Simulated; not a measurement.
Computed results, one entry a study.

## TaGe2As4 monolayer in a perpendicular field

The cell holds 7 atoms: 4 As, 2 Ge and 1 Ta. Its edges and angles: a = 3.711 Å, b = 3.711 Å, c = 28.180 Å, α = 90.0°, β = 90.0°, γ = 120.0°. Vacuum lies along c.

```xyz
7
Lattice="3.7105 0.0000 0.0000 -1.8553 3.2134 0.0000 0.0000 0.0000 28.1797" Properties=species:S:1:pos:R:3
As    0.0000    0.0000    9.0000
Ge    0.0000    2.1423   10.1573
As    0.0000    2.1423   12.5941
Ta    0.0000    0.0000   14.0899
As    0.0000    2.1423   15.5857
Ge    0.0000    2.1423   18.0225
As    0.0000    0.0000   19.1797
```

```yaml
method: plane-wave DFT, PBE-D3(BJ), built-in PAW (and 2 further levels or steps)
program: unnamed code
settings_of_one_run: cutoff 420 eV, 12×12×1 k-mesh, smearing width 0.02585 eV, 1 layers, stack TaGe2As4 monolayer, PAW set soft 2
cost: 10 runs, 6.3 min in all on 4 threads of Intel Xeon Platinum 8559C (Emerald Rapids), shared host (the runs of this entry)
notes: The program’s warnings: xc potential rough in thin density. There is no gap over 0.03 eV, with or without the field. The first relaxation ran with spin and lost its moment, and the later runs have none; other magnetic states were not tried. Spin-orbit coupling is left out, which matters for the bands of elements this heavy. The outer anions sit over the metal atoms, one of several polytypes of such layers and not the lowest for every compound.
gap_without_field: none
work_function_upper_face: 4.91 eV
equivalent_conductor_thickness_atoms_held: 12.4 Å
equivalent_conductor_thickness_atoms_relaxed: 12.4 Å
```

The induced dipole equals that of a perfect conductor 12.39 Å thick, while the outer atoms lie 10.18 Å apart. Letting the atoms follow the field adds 0.03 Å to the equivalent conductor thickness: the ionic part of the response.

[Logs are printed without paths, hosts, clocks, repeated set-up lines and the standing remarks that a program may print on its own settings, such as how far it seeks lower states.]

[Hosts, paths, dates, database ids (printed as entryN), source tags and the programs' standing remarks are cut or masked in the printed files.]

[Maps of the electrostatic potential energy from the program leave out the sawtooth potential of an applied field or a dipole correction, so their vacuum need not be flat; planar profiles and work functions include it.]
